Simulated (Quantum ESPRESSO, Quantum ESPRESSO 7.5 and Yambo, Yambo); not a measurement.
**Ti2CO2 (MXene monolayer): G0W0 with Yambo, start to end**

How does a plane-wave GW calculation on Ti2CO2 (MXene monolayer) run from the first input to the gap?

Program: Quantum ESPRESSO 7.5 and Yambo 5.3.0. Level of theory: PBE and many-body steps on it, plane waves. Results are calculated unless marked as measured.

This is a report of a sequence of runs, with most program output left out.

### Step 1. Set-up

The cell holds 5 atoms: 1 C, 2 Ti and 2 O. Cell: a = 3.029 Å, b = 3.029 Å, c = 18.000 Å, α = 90.0°, β = 90.0°, γ = 120.0°. Vacuum lies along c.

The structure was relaxed with PBE. The runs that relaxed it are not among those shown.

### Step 2. Ground state

This step: Quantum ESPRESSO 7.5; DFT, PBE, plane waves, norm-conserving pseudopotentials.

The ground-state density comes first.

File pw.in:

```
&control
  calculation = 'scf'
  prefix = 'x'
  outdir = 'o'
  pseudo_dir = 'pseudo'
/
&system
  ibrav = 0
  nat = 5
  ntyp = 3
  ecutwfc = 76.0
  nbnd = 26
  force_symmorphic = .true.
/
&electrons
  conv_thr = 1e-10
  electron_maxstep = 80
  mixing_beta = 0.5
/
ATOMIC_SPECIES
  C 12.011 C.upf
  Ti 47.867 Ti.upf
  O 15.999 O.upf
CELL_PARAMETERS angstrom
  3.0291318401 -0.0000000000 0.0000000000
  -1.5145659200 2.6233051249 0.0000000000
  0.0000000000 0.0000000000 18.0000000000
ATOMIC_POSITIONS crystal
  C 0.0000000000 0.0000000000 0.5000000000
  Ti 0.3333333333 0.6666666667 0.5725987559
  Ti 0.6666666667 0.3333333333 0.4274012441
  O 0.6666666667 0.3333333333 0.6228029993
  O 0.3333333333 0.6666666667 0.3771970007
K_POINTS automatic
  12 12 1 0 0 0
```

Run with:

```bash
$ OMP_NUM_THREADS=1 mpirun -n 4 pw.x -nk 4 -in pw.in > pw.out
```

Run time: 41 s. Hardware: 4 MPI ranks of Arm Neoverse V1, shared host; peak memory 0.53 GiB; 2.7 min of CPU time.

This step gave:

```
total energy               : -4300.1355 eV
gap                        : 0.3448 eV
k of the valence top       : 0, 0, 0
k of the conduction bottom : 0, -0.5, 0
least direct gap           : 0.6500 eV
```

The gap is indirect, with the least direct gap 0.31 eV higher.

### Step 3. Empty states on the mesh, 9×9×1 mesh, 60 bands

The sums over transitions need many empty states on a uniform mesh; this step solves for them.

Changes to pw.in since step 2:

```diff
@@ -1,3 +1,3 @@
 &control
-  calculation = 'scf'
+  calculation = 'nscf'
   prefix = 'x'
@@ -11,3 +11,3 @@
   ecutwfc = 76.0
-  nbnd = 26
+  nbnd = 60
   force_symmorphic = .true.
@@ -15,5 +15,6 @@
 &electrons
-  conv_thr = 1e-10
+  conv_thr = 1e-9
   electron_maxstep = 80
-  mixing_beta = 0.5
+  diago_full_acc = .true.
+  diago_thr_init = 5e-6
 /
@@ -34,2 +35,2 @@
 K_POINTS automatic
-  12 12 1 0 0 0
+  9 9 1 0 0 0
```

The job ended after 14 s (4 MPI ranks; peak memory 0.53 GiB; 54 s of CPU time).

Numbers from this step:

* gap: 0.3600 eV
* k of the valence top: 0, 0, 0
* k of the conduction bottom: 0, 0.4444, 0
* least direct gap: 0.6500 eV
* k points computed: 12
* lowest point of the top converged band, above the valence top: 22.23 eV

On this mesh the gap is 0.360 eV.

### Step 4. Conversion and set-up

This step: Yambo 5.3.0; conversion and set-up on PBE, plane waves, norm-conserving pseudopotentials.

The states are converted to the many-body program's format and the q mesh is built.

Run with:

```bash
$ (cd o/x.save; p2y > p2y.log; mv SAVE ../..); yambo > setup.log
```

### Step 5. Screening and self-energy, 9×9×1 mesh, 60 bands, screening to 88.4 eV

G0W0 replaces the xc potential by the self-energy, built once from these orbitals. Only a window of levels is corrected, while the sums run over the empty bands that the input names.

This step: G0W0 on PBE, plane waves, norm-conserving pseudopotentials.

File gw1.in:

```
HF_and_locXC
gw0
dyson
ppa
em1d
rim_cut
rim_w
RandQpts= 3000000
RandGvec= 100 RL
CUTGeo= "slab z"
RandGvecW= 9 RL
EXXRLvcs= 76 Ry
VXCRLvcs= 304 Ry
Chimod= "HARTREE"
% BndsRnXp
 1 | 60 |
%
NGsBlkXp= 6.5 Ry
% LongDrXp
 1 | 1 | 0 |
%
% GbndRnge
 1 | 60 |
%
DysSolver= "n"
ExtendOut
PPAPntXp= 27.21138 eV
% QPkrange
 1 | 1 | 19 | 22 |
 5 | 5 | 19 | 22 |
%
```

Run with:

```bash
$ OMP_NUM_THREADS=2 mpirun -n 2 yambo -F gw1.in -J gw1 -C gw1 > gw1.log
```

This step gave:

```yaml
g0w0_gap_on_the_points_computed: 1.032 eV
starting_gap_on_the_mesh: 0.3600 eV
k_of_the_valence_top: 0, 0, 0
k_of_the_conduction_bottom: 0, 0.4444, 0
least_direct_g0w0_gap_on_the_computed_points: 1.515 eV
z_at_the_valence_top: 0.7113
z_at_the_conduction_bottom: 0.6966
```

The gap on the mesh goes from 0.36 eV to 1.03 eV, a correction of +0.67 eV.

Limits: finite bands, cutoff and mesh. v1 is the top filled band, c1 the lowest empty one. Levels before and after the correction, in eV, zero at the valence-band top of each column:

|  | conduction bottom | valence top |
| --- | --- | --- |
| Kohn-Sham | 0.36 | 0.00 |
| G0W0 | 1.03 | 0.00 |

|  | level | energy (eV) |
| --- | --- | --- |
| Kohn-Sham | Γ v2-v1 | 0.000 |
| Kohn-Sham | Γ c1-c2 | 0.650 |
| Kohn-Sham | (0 0.444 0) v2 | -1.884 |
| Kohn-Sham | (0 0.444 0) v1 | -1.547 |
| Kohn-Sham | (0 0.444 0) c1 | 0.360 |
| Kohn-Sham | (0 0.444 0) c2 | 1.615 |
| G0W0 | Γ v2-v1 | 0.000 |
| G0W0 | Γ c1-c2 | 1.515 |
| G0W0 | (0 0.444 0) v2 | -2.189 |
| G0W0 | (0 0.444 0) v1 | -1.710 |
| G0W0 | (0 0.444 0) c1 | 1.032 |
| G0W0 | (0 0.444 0) c2 | 2.530 |

### Step 6. Where the time went

Times are wall times on the hardware named with each run, good to a factor of about two.

| step | time | memory (GiB) |
| --- | --- | --- |
| ground state | 41 s | 0.53 |
| empty states on the mesh | 14 s | 0.53 |

### Step 7. What came out

| Quantity | Value |
| --- | --- |
| PBE gap | 0.34 eV, indirect |
| G0W0 gap on the mesh | 1.03 eV |
| GW settings | 9×9×1 mesh, 60 bands, screening to 88.4 eV, Godby-Needs plasmon pole |
| known limits | not at the basis limit |

G0W0 moves the gap on the mesh from 0.36 eV to 1.03 eV (+0.67 eV), with Z of 0.71 and 0.70 at the edges. Only 2 of the mesh's irreducible points were corrected, so a valley elsewhere could overtake. The dearest step here is «screening and self-energy». Bands and cutoff are finite, so the gap is not at the basis limit. The miss can reach some tenths of an eV and take either sign; the mesh is an error of its own. In the G0W0 run levels were corrected at 2 k points alone, so a gap called «on the mesh» is the least over those, and an edge elsewhere would be missed.

[Paths, hosts, dates, memory and timing lines, banners, echoed tables and standing remarks are left out of the program output.]

[Logs are printed without paths, hosts, clocks, repeated set-up lines and the standing remarks that a program may print on its own settings, such as how far it seeks lower states.]

[Runs of the session that timed out or met a known fault of the program may be left out.]

[Hosts, paths, dates, database ids (printed as entryN), source tags and the programs' standing remarks are cut or masked in the printed files.]
